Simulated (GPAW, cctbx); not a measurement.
# LiCl under hydrostatic strain (PBE): the mean inner potential

Strain changes the phase that electron holography measures. Question: does V₀ of LiCl scale with the atom density n, as it must for free atoms?

LiCl (Fm-3m, 8 atoms in the cube) is run at 7 fixed lattice constants; settings at the smallest: PBE, 600 eV, 8×8×8 k-points, Fermi–Dirac width 0.02 eV. All densities: GPAW, PBE, all-electron density rebuilt from PAW, static atoms, no spin–orbit coupling; “free” means superposed spherical PBE atoms. V₀ of the crystal comes from an unrelaxed slab of 16 atoms, normal [001] (PBE, 500 eV, 4×4×1 k-points, Fermi–Dirac width 0.02 eV).

| a (Å) | n (atoms per 100 Å³) | V₀ free (V) | V₀ crystal (V) |
| --- | --- | --- | --- |
| 4.9440 | 6.620 | 13.10 | 9.55 |
| 5.0213 | 6.319 | 12.50 | 9.12 |
| 5.1500 | 5.857 | 11.59 | 8.46 |
| 5.2169 | 5.634 | 11.15 | 8.14 |
| 5.2839 | 5.423 | 10.73 | 7.85 |
| 5.3560 | 5.207 | 10.30 | 7.54 |

**Problem.** Fit V₀ of the crystal against n and predict it at a = 5.0882 Å.

Take x = n − 5.9. Least squares by hand for V₀ = A + B·x, n = 6: Σx = -0.3400, Σy = 50.660, Σx² = 1.47434, Σxy = -0.801. B = (nΣxy − ΣxΣy)/(nΣx² − (Σx)²) = 1.422, A = (Σy − BΣx)/n = 8.524. Residuals: 0.00, 0.00, 0.00, -0.01, 0.00, 0.00 V.

At x = 0.173 the line gives 8.77 V.

The withheld run gives 8.77 V: the line misses by 0.00 V, on a range of 2.01 V across the series. Its full row: a (Å) 5.0882, n (atoms per 100 Å³) 6.073, V₀ free (V) 12.02, V₀ crystal (V) 8.77.

Free atoms give V₀ ∝ n exactly (1.979 V per unit of n). The crystal follows n^0.99, close to proportion. Bonding and surfaces lower V₀ by 27 % at the largest cell and 27 % at the smallest. The slab's surface dipoles are part of these values.

Wall times in the study that this comes from, which may hold more runs than are used here (LiCl), on shared hosts:

| program | run | level | atoms | k-mesh | cutoff | hardware | runs | wall time |
| --- | --- | --- | --- | --- | --- | --- | --- | --- |
| GPAW | SCF and density | PBE | 2 | 8×8×8 | 600 eV | 4 MPI ranks of Arm Neoverse N1 | 5 | 6.9 to 11 s each |
| cctbx | structure factors | – | – | – | – | 1 thread of Arm Neoverse N1 | 7 | 0.44 to 0.6 s each |
| GPAW | slab of the crystal | PBE | – | 4×4×1 | 500 eV | 4 MPI ranks of Arm Neoverse N1 | 7 | 49 to 55 s each |
| GPAW | SCF and density | PBE | 2 | 7×7×7 | 600 eV | 4 MPI ranks of Arm Neoverse N1 | 2 | 7.9 to 8 s each |

Each time is that of one step. Some steps read the files of earlier runs, which need not all be listed here.
